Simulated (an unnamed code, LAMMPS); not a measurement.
# Aqueous Ca2+ and TFSI-, 2.5 mol of salt per kg of water at 280 K (97 atoms): cost and accuracy of settings, part 2 of 3

Aim: see how far forces, energy, pressure and gap of aqueous Ca2+ and TFSI-, 2.5 mol of salt per kg of water at 280 K (97 atoms) move when the settings change, and what each change costs. A setting counts as converged where the r.m.s. difference of forces stays under 1 % of the r.m.s. force.

unnamed code; Kohn-Sham DFT, PBE+D3(BJ), PAW (set soft_2), plane waves.

The cell: 2 N, 4 S, 30 O, 4 C, 12 F, 44 H and 1 Ca. The network of contacts between molecules at the start is that of the classical potential that made the cell. The density was typed from a rule of thumb and may lie off the real one at this temperature. Only the Γ point is sampled, in a cell whose shortest periodic width is 10 Å.

So far. Step 3 (Plane-wave single point): The r.m.s. force component of 0.84 eV/Å and the pressure of -1.5 GPa set the scale for the differences below.

### 4. JTH PAW set (1500 eV)

The potentials are swapped, which tests an error that a higher cutoff doesn't remove. Both sets freeze the same number of core electrons. Besides, the cutoff goes from 420 to 1500 eV.

This step: Kohn-Sham DFT, PBE+D3(BJ), PAW (jth set), plane waves (unnamed code).

input.yaml reads:

```yaml
crystal:
  lattice:
    - [10.33786, 0.0, 0.0]
    - [0.0, 10.33786, 0.0]
    - [0.0, 0.0, 10.33786]
  atoms:
    [... the 97 atom lines of step 3 ...]
kpoints:
  mp_grid: { grid: [1, 1, 1] }
hamiltonian:
  xc: pbe
  dispersion: d3bj
  pseudopotentials: { kind: paw, source: jth }
scf:
  occupations: { method: fixed }
output:
  forces: true
  stress: true
  populations: true
  dos:
    method: { smearing: { sigma: 0.15 } }
    de: 0.1
    projected: { site_lists: { C: [C], Ca: [Ca], F: [F], H: [H], "N": ["N"] } }
  eigenvalues: true
```

Command:

```bash
dft run input.yaml --threads 4 --pin off --max-ram 15872MiB --backend cpu --events-out ev --progress --plain --runs-dir out
```

Numbers of over 12 decimals in the logs are rounded to 6 here.

What it wrote:

```text
Warning: <dir> the checks of this N dataset prove no rule for summing its radial tables, as where they were carried onto another mesh than they were made on, and Gregory's rule is taken, under which a leading mesh point left out moves its sums only by what lay on the interval it spanned. [...]
Warning: <dir> the checks of this S dataset prove no rule for summing its radial tables, as where they were carried onto another mesh than they were made on, and Gregory's rule is taken, under which a leading mesh point left out moves its sums only by what lay on the interval it spanned. [...]
Warning: <dir> the checks of this O dataset prove no rule for summing its radial tables, as where they were carried onto another mesh than they were made on, and Gregory's rule is taken, under which a leading mesh point left out moves its sums only by what lay on the interval it spanned. [...]
Warning: <dir> the checks of this C dataset prove no rule for summing its radial tables, as where they were carried onto another mesh than they were made on, and Gregory's rule is taken, under which a leading mesh point left out moves its sums only by what lay on the interval it spanned. [...]
Warning: <dir> the checks of this F dataset prove no rule for summing its radial tables, as where they were carried onto another mesh than they were made on, and Gregory's rule is taken, under which a leading mesh point left out moves its sums only by what lay on the interval it spanned. [...]
Warning: <dir> the checks of this H dataset prove no rule for summing its radial tables, as where they were carried onto another mesh than they were made on, and Gregory's rule is taken, under which a leading mesh point left out moves its sums only by what lay on the interval it spanned. [...]
Warning: <dir> the checks of this Ca dataset prove no rule for summing its radial tables, as where they were carried onto another mesh than they were made on, and Gregory's rule is taken, under which a leading mesh point left out moves its sums only by what lay on the interval it spanned. [...]
[...]
Crystal: 97 atoms, lattice volume = 1104.821 Å³
Basis set: ecut = 1500 eV, 145597 PW (Γ), exchange–correlation on 384×384×384 points (8 copies of the dense FFT grid, shifted against one another)
Bands: 281, of which v1, the nominal top of the filled ones, is band 184 counted from 1 (183 counted from 0)
Symmetry: 1 space group operations
[...]
k-points: 1
[...]
SCF iter   1: F=—  HF=-34738.015061 eV  |F-HF|=—  |Δ(HF+E_count)|=         —  Δρ=2.31e-1  dr2=1.41e3  ethr=3.10e-3  ⟨swp⟩=8.0  Hψ=1759  notcnv=0  defer=90
[...]
SCF iter  15: F=—  HF=-34616.051459 eV  |F-HF|=—  |Δ(HF+E_count)|=   4.12e-8  Δρ=6.04e-6  dr2=3.89e-7  ethr=3.97e-10  ⟨swp⟩=2.0  Hψ=360  notcnv=0  defer=95
SCF iter  16: F=-34616.051459 eV  HF=-34616.051459 eV  |F-HF|=4.37e-10  |Δ(HF+E_count)|=   1.02e-8  Δρ=1.71e-6  dr2=3.65e-8  ethr=2.72e-11  ⟨swp⟩=26.0  Hψ=3148  notcnv=0
SCF 1 converged in 16 iterations: F = -34616.051459 eV  dr2 = 3.65e-8
[...]
SCF converged after 16 iterations
Free energy (F): -34616.051459 eV
[...]
Internal energy: -34616.051459 eV  (E = F + TS)
E sigma→0 (E₀):  -34616.051459 eV
Fermi energy:    -0.424243 eV
[...]
Σ components = -34616.051459   (vs F -34616.051459, Δ=0.00e0)
--- Forces (eV/Å), atoms counted from 1 ---
  atom   1  N     -0.01441000    -0.12367238    -1.21869159
  atom   2  S     -1.65843584     1.42573089     3.46741631
  atom   3  O      1.10816314    -0.87706416    -1.80457110
  atom   4  O      0.61058956    -2.06368659    -0.54545646
[...]
atom  97  Ca    -0.55660964    -0.81249708     0.56876308
  max |Σ_I F_I| component: 7.22e-5 eV/Å
--- Stress (GPa, compression-positive) ---
       -1.404922       0.042350      -0.575990
        0.042350      -1.451066      -0.613476
       -0.575990      -0.613476      -1.454756
  P = ⅓ Tr σ = -1.4369 GPa (-14.369 kbar)
--- Band table (eV) ---
[...]
--- Löwdin populations: 97 sites ---
  site symbol       q [e]
     0      N      5.7424
     1      S      3.9381
     2      O      6.6036
[...]
96     Ca      8.9781
  spilling = 0.013067 (of n_electrons = 368.000000)
```

The job ended after 2.2 min (4 threads of Arm Neoverse V1, shared host; peak memory 11 GiB).

Notices of the run: radial quadrature taken.

Keys that differ from the reference: hamiltonian.pseudopotentials.kind = "paw" and hamiltonian.pseudopotentials.source = "jth".

Forces differ from the reference by 40 meV/Å r.m.s., 4.7 % of their size; the pressure by +0.083 GPa and the gap by -0.040 eV. It took 2.2 min and 16 cycles; the reference's time can't be set against it, since the two runs asked for unlike analyses.

### 5. Support functions low

With localised support functions most steps grow linearly with size, though the diagonalisation grows faster unless the density matrix is cut; this run measures error and cost at this size.

This step: Kohn-Sham DFT, PBE+D3(BJ), PAW (set soft_2), localised support functions (low) (unnamed code).

input.yaml, the sections that differ from step 4:

```yaml
hamiltonian:
  xc: pbe
  dispersion: d3bj
scf:
  occupations: { method: fixed }
  eigensolver: { kind: { support_functions: { accuracy: low } } }
  max_iter: 150
output:
  forces: true
  stress: true
  populations: true
  dos:
    method: { smearing: { sigma: 0.1 } }
    de: 0.1
    projected: { site_lists: { C: [C], Ca: [Ca], F: [F], H: [H], "N": ["N"] } }
  eigenvalues: true
# crystal, kpoints: as in step 4
```

What it wrote:

```text
Warning: scf.eigensolver.kind.support_functions: disabling space-group detection — the functions' gradient is summed over unrotated k-points, so no spatial operation reduces the k-mesh or symmetrises the density; time reversal is kept, so that k and −k are solved as one point where they differ and the mesh holds both, and exact exchange and, on two spinor components, a DFT+U term hold to it where the run has them: [...]
settings of this run that can trade accuracy for cost: scf.eigensolver.kind.support_functions; scf.eigensolver.kind.support_functions.accuracy: low [...]
[...]
Crystal: 97 atoms, lattice volume = 1104.821 Å³
Basis set: ecut = 420 eV, 21631 PW (Γ), exchange–correlation on 150×150×150 points (8 copies of the dense FFT grid, shifted against one another)
Bands: 221, of which v1, the nominal top of the filled ones, is band 184 counted from 1 (183 counted from 0)
Symmetry: 1 space group operations
k-points: 1
[...]
SCF iter   1: F=—  HF=-34633.841094 eV  |F-HF|=—  |Δ(HF+E_count)|=         —  Δρ=1.31e-1  dr2=2.87e2  ethr=1.00e-1
[...]
SCF iter  13: F=—  HF=-34617.840991 eV  |F-HF|=—  |Δ(HF+E_count)|=   1.75e-3  Δρ=4.29e-5  dr2=4.00e-5  ethr=4.44e-8  κ⁻¹=5.2e-5(r=7)
SCF iter  14: F=-34617.842366 eV  HF=-34617.842373 eV  |F-HF|=6.95e-6  |Δ(HF+E_count)|=   1.38e-3  Δρ=2.35e-5  dr2=1.22e-5  ethr=1.09e-8
SCF 1 converged in 14 iterations: F = -34617.859726 eV  dr2 = 1.22e-5
[...]
output.dos: on the support functions the solved levels are converged up to 7.064 eV from the Fermi level, so that the curves end at 6.462 eV, below the run's highest bands: a larger scf.n_extra_bands or scf.max_iter (beside forces or a stress its default or more) can extend them
SCF converged after 14 iterations
Stability not checked: this state was not tested for a lower state beside it, because the mixer in use, unlike msr1, does not test its closes by its own steps (another_mixer; see scf.mixing.algorithm and scf.lower_state_search)
Free energy (F): -34617.859726 eV
[...]
Internal energy: -34617.859726 eV  (E = F + TS)
E sigma→0 (E₀):  -34617.859726 eV
Fermi energy:    -0.436415 eV
[...]
Σ components = -34617.859726   (vs F -34617.859726, Δ=0.00e0)
--- Forces (eV/Å), atoms counted from 1 ---
  atom   1  N     -0.09062963    -0.18616663    -1.27079046
  atom   2  S     -1.58149478     1.45367579     3.49446544
  atom   3  O      1.05971524    -0.91201586    -1.74489315
  atom   4  O      0.60771152    -2.03417259    -0.53252147
[...]
atom  97  Ca    -0.55815483    -0.81052605     0.56986648
  max |Σ_I F_I| component: 3.22e-3 eV/Å
--- Stress (GPa, compression-positive) ---
       -1.563806       0.041282      -0.587767
        0.041278      -1.595865      -0.606914
       -0.587765      -0.606913      -1.569547
  P = ⅓ Tr σ = -1.5764 GPa (-15.764 kbar)
--- Band table (eV) ---
[...]
--- Löwdin populations: 97 sites ---
  site symbol       q [e]
     0      N      5.8005
     1      S      3.8363
     2      O      6.7327
[...]
96     Ca      8.2696
  spilling = 0.013175 (of n_electrons = 368.000000)
[...]
```

The job ended after 1.8 min (4 threads; peak memory 2.4 GiB).

The program notes that the band table was not solved further than the SCF left it and it switched symmetry off.

Keys that differ from the reference: support_functions.accuracy = "low" and scf.max_iter = 150.

Forces differ from the reference by 10 meV/Å r.m.s., 1.2 % of their size, over a tolerance of 1 %; the energy by -6.2 meV/atom and the pressure by -0.057 GPa. It took 1.8 min and 14 cycles; the reference's time can't be set against it, since the two runs asked for unlike analyses.

### 6. Cutoff 350 eV

The basis is cut, and this run measures the price in accuracy. It goes from 420 to 350 eV.

This step: Kohn-Sham DFT, PBE+D3(BJ), PAW (set soft_2), plane waves (unnamed code).

input.yaml, the sections that differ from step 5:

```yaml
scf:
  occupations: { method: fixed }
output:
  forces: true
  stress: true
  populations: intrinsic
  dos:
    method: { smearing: { sigma: 0.15 } }
    de: 0.1
    projected: { site_lists: { C: [C], Ca: [Ca], F: [F], H: [H], "N": ["N"] } }
  eigenvalues: true
basis:
  ecutwfc: "350 eV"
# crystal, kpoints, hamiltonian: as in step 5
```

What it wrote:

```text
Warning: basis.ecutwfc = 350 eV is below the records' recommended 420 eV, and the density's cutoff is lower with it unless basis.ecutrho_ratio is high enough to keep the records' density cutoff: compare with a run at a higher cutoff
[...]
Crystal: 97 atoms, lattice volume = 1104.821 Å³
Basis set: ecut = 350 eV, 16375 PW (Γ), exchange–correlation on 128×128×128 points (8 copies of the dense FFT grid, shifted against one another)
Bands: 281, of which v1, the nominal top of the filled ones, is band 184 counted from 1 (183 counted from 0)
Symmetry: 1 space group operations
[...]
k-points: 1
[...]
SCF iter   1: F=—  HF=-34612.477053 eV  |F-HF|=—  |Δ(HF+E_count)|=         —  Δρ=7.31e-3  dr2=4.89e-1  ethr=1.77e-3  ⟨swp⟩=5.0  Hψ=1137  notcnv=0  defer=95
[...]
SCF iter   9: F=—  HF=-34612.316437 eV  |F-HF|=—  |Δ(HF+E_count)|=   1.05e-7  Δρ=5.93e-6  dr2=3.84e-7  ethr=1.07e-9  ⟨swp⟩=2.0  Hψ=339  notcnv=0  defer=88
SCF iter  10: F=-34612.316437 eV  HF=-34612.316438 eV  |F-HF|=2.96e-8  |Δ(HF+E_count)|=   1.15e-7  Δρ=2.91e-6  dr2=8.72e-8  ethr=2.72e-11  ⟨swp⟩=20.0  Hψ=1993  notcnv=0
SCF 1 converged in 10 iterations: F = -34612.316437 eV  dr2 = 8.72e-8
[...]
SCF converged after 10 iterations
Free energy (F): -34612.316437 eV
[...]
Internal energy: -34612.316437 eV  (E = F + TS)
E sigma→0 (E₀):  -34612.316437 eV
Fermi energy:    -0.435916 eV
[...]
Σ components = -34612.316437   (vs F -34612.316437, Δ=0.00e0)
--- Forces (eV/Å), atoms counted from 1 ---
  atom   1  N     -0.08086125    -0.18055964    -1.27355308
  atom   2  S     -1.57032042     1.45236627     3.49584006
  atom   3  O      1.05816232    -0.91234550    -1.75416457
  atom   4  O      0.60234393    -2.03300859    -0.54315538
[...]
atom  97  Ca    -0.55639538    -0.80732917     0.57001780
  max |Σ_I F_I| component: 1.50e-4 eV/Å
--- Stress (GPa, compression-positive) ---
       -1.427974       0.026401      -0.584151
        0.026401      -1.478585      -0.607555
       -0.584151      -0.607555      -1.438862
  P = ⅓ Tr σ = -1.4485 GPa (-14.485 kbar)
--- Band table (eV) ---
[...]
--- intrinsic populations: 97 sites ---
  site symbol       q [e]
     0      N      6.0037
     1      S      3.8949
     2      O      6.8988
[...]
96     Ca      8.2694
  spilling = 0.000000 (of n_electrons = 368.000000)
```

It took 10 s on 4 threads; peak memory 1.1 GiB; 38 s of CPU time.

The program notes that the cutoff lies under the one recommended for these potentials.

Forces differ from the reference by 15 meV/Å r.m.s., 1.8 % of their size, over a tolerance of 1 %; the energy by +51 meV/atom, the pressure by +0.071 GPa and the gap by -0.0072 eV.

### 7. Functional PBE0+D3(BJ)

PBE0 mixes in a quarter of exact exchange at all ranges. Besides, the parameters of the dispersion term change with the functional.

This step: Kohn-Sham DFT, PBE0+D3(BJ), PAW (set soft_2), plane waves (unnamed code).

input.yaml, the sections that differ from step 6:

```yaml
hamiltonian:
  xc: pbe0
  dispersion: d3bj
output:
  forces: true
  stress: true
  populations: true
  dos:
    method: { smearing: { sigma: 0.1 } }
    de: 0.1
    projected: { site_lists: { C: [C], Ca: [Ca], F: [F], H: [H], "N": ["N"] } }
  eigenvalues: true
# crystal, kpoints, scf: as in step 6
# basis: removed
```

What it wrote:

```text
Warning: output.stress: scf.convergence.dr2_threshold = 1e-7 eV (the SCF's general default) is looser than the 1.6e-9 eV advised for a printed stress (1e-10 eV for each atom of the cell: 97, of which 16 are counted). What an SCF threshold leaves in a stress goes as its square root, and in the free energy as the threshold itself, and one threshold admits the most on a small cell: [...]
Warning: output.stress: scf.exx.energy_threshold = 1e-6 eV is looser than the 1.6e-7 eV advised for a stress under a hybrid functional (1e-8 eV for each atom of the cell: 97, of which 16 are counted). Every SCF of the exchange loop can meet its threshold on dr2 while the loop round them stops early: [...]
[...]
davidson cushion auto → on  (no smearing: the cushion is to keep the highest requested band from converging to the state above it; pin scf.eigensolver.cushion to override)
Crystal: 97 atoms, lattice volume = 1104.821 Å³
Basis set: ecut = 420 eV, 21631 PW (Γ), exchange–correlation on 144×144×144 points (8 copies of the dense FFT grid, shifted against one another)
Bands: 281, of which v1, the nominal top of the filled ones, is band 184 counted from 1 (183 counted from 0)
Symmetry: 1 space group operations
[...]
k-points: 1
[...]
SCF iter   1: F=—  HF=-34617.179339 eV  |F-HF|=—  |Δ(HF+E_count)|=         —  Δρ=5.30e-3  dr2=4.58e-1  ethr=1.77e-3  ⟨swp⟩=10.0  Hψ=1603  notcnv=0
[...]
iter 5 solved again at ethr=1.06e-7 eV; its pass at ethr=1.74e-6 eV (dr2=3.89e-4 eV) is discarded
SCF iter   5: F=-34617.003635 eV  HF=-34617.003735 eV  |F-HF|=9.93e-5  |Δ(HF+E_count)|=   1.03e-3  Δρ=2.54e-4  dr2=3.93e-4  ethr=1.06e-7  ⟨swp⟩=3.0  Hψ=1368  notcnv=0
SCF 1 stopped early in 5 iterations: F = -34617.003635 eV  dr2 = 3.93e-4
[...]
Exchange kernel: α = 0.2500, full range, Wigner–Seitz truncation, v(0) = 3662.7238 eV·Å³, q-mesh 1×1×1, nearest image of the exchange supercell L = 10.34 Å, pair-density grid 50×50×50, without the augmentation charges, whose exchange is taken in its separable form (sized by the pseudopotential files, 72×72×72 at the most)
Frozen-core exchange: fock
SCF iter   1: F=—  HF=-34616.533078 eV  |F-HF|=—  |Δ(HF+E_count)|=         —  Δρ=7.69e-3  dr2=6.61e-1  ethr=1.07e-6  ⟨swp⟩=11.0  Hψ=1700  notcnv=0
[...]
SCF iter   6: F=—  HF=-34616.491301 eV  |F-HF|=—  |Δ(HF+E_count)|=   1.21e-3  Δρ=2.39e-4  dr2=6.33e-4  ethr=1.07e-6  ⟨swp⟩=4.0  Hψ=781  notcnv=0
SCF iter   7: F=-34616.491119 eV  HF=-34616.491126 eV  |F-HF|=7.07e-6  |Δ(HF+E_count)|=   1.75e-4  Δρ=4.08e-5  dr2=2.12e-5  ethr=1.68e-7  ⟨swp⟩=3.0  Hψ=732  notcnv=0
SCF 2 stopped early in 7 iterations: F = -34616.491119 eV  dr2 = 2.12e-5
  Residual-converged pass: ⟨swp⟩=4.0  Hψ=839  notcnv=0  max |occ|·‖R‖ = 4.9e-6 eV (tolerance 6.7e-6 eV)  dr2=2.14e-5  dr2_onsite=5.97e-7  max |Δocc| = 0.0e0
[...]
hybrid outer 1: dexx = +1.876e-1 eV, tail = 2.10e-4 eV
[...]
Frozen-core exchange: fock
SCF iter   1: F=—  HF=-34616.490666 eV  |F-HF|=—  |Δ(HF+E_count)|=         —  Δρ=5.20e-5  dr2=1.94e-5  ethr=2.85e-7  ⟨swp⟩=8.0  Hψ=751  notcnv=0
[...]
SCF iter   5: F=-34616.490666 eV  HF=-34616.490666 eV  |F-HF|=5.98e-9  |Δ(HF+E_count)|=   5.79e-8  Δρ=1.66e-6  dr2=1.15e-8  ethr=1.82e-11  ⟨swp⟩=13.0  Hψ=975  notcnv=0
SCF 3 converged in 5 iterations: F = -34616.490666 eV  dr2 = 1.15e-8
[...]
hybrid outer 2: dexx = +4.661e-6 eV, tail = 7.15e-8 eV, Δε = 2.51e-3 eV (about 4.91e-5 eV left of the loop's levels), ΔF = 1.56e-2 eV/Å (tail 1.27e-3)
[...]
Frozen-core exchange: fock
SCF iter   1: F=—  HF=-34616.490666 eV  |F-HF|=—  |Δ(HF+E_count)|=         —  Δρ=2.47e-6  dr2=2.59e-8  ethr=9.72e-11  ⟨swp⟩=12.0  Hψ=764  notcnv=0
[...]
SCF iter   2: F=-34616.490666 eV  HF=-34616.490666 eV  |F-HF|=8.73e-10  |Δ(HF+E_count)|=   6.18e-9  Δρ=5.69e-7  dr2=1.52e-9  ethr=6.36e-12  ⟨swp⟩=4.0  Hψ=718  notcnv=0
SCF 4 converged in 2 iterations: F = -34616.490666 eV  dr2 = 1.52e-9
[...]
hybrid SCF converged: 3 outer / 14 inner (+5 warm-up), last move |dexx| = 1.26e-9 eV, tail = 3.34e-9 eV
[...]
Free energy (F): -34616.490666 eV
Frozen-core exchange: fock
[...]
Internal energy: -34616.490666 eV  (E = F + TS)
E sigma→0 (E₀):  -34616.490666 eV
Fermi energy:    -2.276471 eV
[...]
Σ components = -34616.490666   (vs F -34616.490666, Δ=0.00e0)
--- Forces (eV/Å), atoms counted from 1 ---
  atom   1  N      0.60573403     0.39649885    -1.13907919
  atom   2  S     -2.07617486     1.76896514     4.02812390
  atom   3  O      1.82114901    -0.43276314    -2.66993510
  atom   4  O      0.47217642    -3.28782170    -0.91381039
[...]
atom  97  Ca    -0.55256276    -0.79403967     0.56519694
  max |Σ_I F_I| component: 8.42e-5 eV/Å
--- Stress (GPa, compression-positive) ---
       -5.086335       0.223392      -0.665133
        0.223391      -4.658214      -0.407721
       -0.665133      -0.407720      -5.315344
  P = ⅓ Tr σ = -5.0200 GPa (-50.200 kbar)
--- Band table (eV) ---
[...]
--- Löwdin populations: 97 sites ---
  site symbol       q [e]
     0      N      5.8242
     1      S      3.7722
     2      O      6.7611
[...]
96     Ca      8.2550
  spilling = 0.013196 (of n_electrons = 368.000000)
```

Elapsed: 3 min, on 4 threads; peak memory 2.6 GiB.

The program notes that the exchange threshold is loose for the stress and the SCF threshold is loose for the stress.

Forces differ from the reference by 442 meV/Å r.m.s., 53 % of their size; the pressure by -3.5 GPa and the gap by +2.8 eV. It took 3 min and 19 cycles; the reference's time can't be set against it, since the two runs asked for unlike analyses.

### 8. All settings compared

Differences are against the plane-wave reference (Kohn-Sham DFT, PBE+D3(BJ), PAW (set soft_2), plane waves), whose r.m.s. force component is 0.842 eV/Å. Energies are set beside the reference only for runs with its functional, potentials and electron count. The program adds a Pulay correction for the finite basis to its stress, so pressure follows the cutoff otherwise than in a code without one. Times are for 4 threads of Arm Neoverse V1, shared host. The reference's time includes ELF and grids, which some other runs skip.

```
                   run  Δ force, r.m.s. (meV/Å)  share of r.m.s. force (%)  Δ energy (meV/atom)  Δ pressure (GPa)  Δ gap (eV)  cycles     time  host memory (GiB)
             reference                        -                          -                    -                 -           -      10     15 s                1.3
 JTH PAW set (1500 eV)                     39.6                       4.71                    -            0.0828     -0.0397      16  2.2 min                 11
 support functions low                     10.5                       1.24                -6.17           -0.0566       0.001      14  1.8 min                2.4
         cutoff 350 eV                     15.2                       1.81                 51.0            0.0713     -0.0072      10     10 s                1.1
functional PBE0+D3(BJ)                      442                       52.5                    -             -3.50        2.75      19    3 min                2.6
```

(Part 2 of 3 ends here.)

[Logs are printed without paths, hosts, clocks, repeated set-up lines and the standing remarks that a program may print on its own settings, such as how far it seeks lower states.]

[Hosts, paths, dates, database ids (printed as entryN), source tags and the programs' standing remarks are cut or masked in the printed files.]
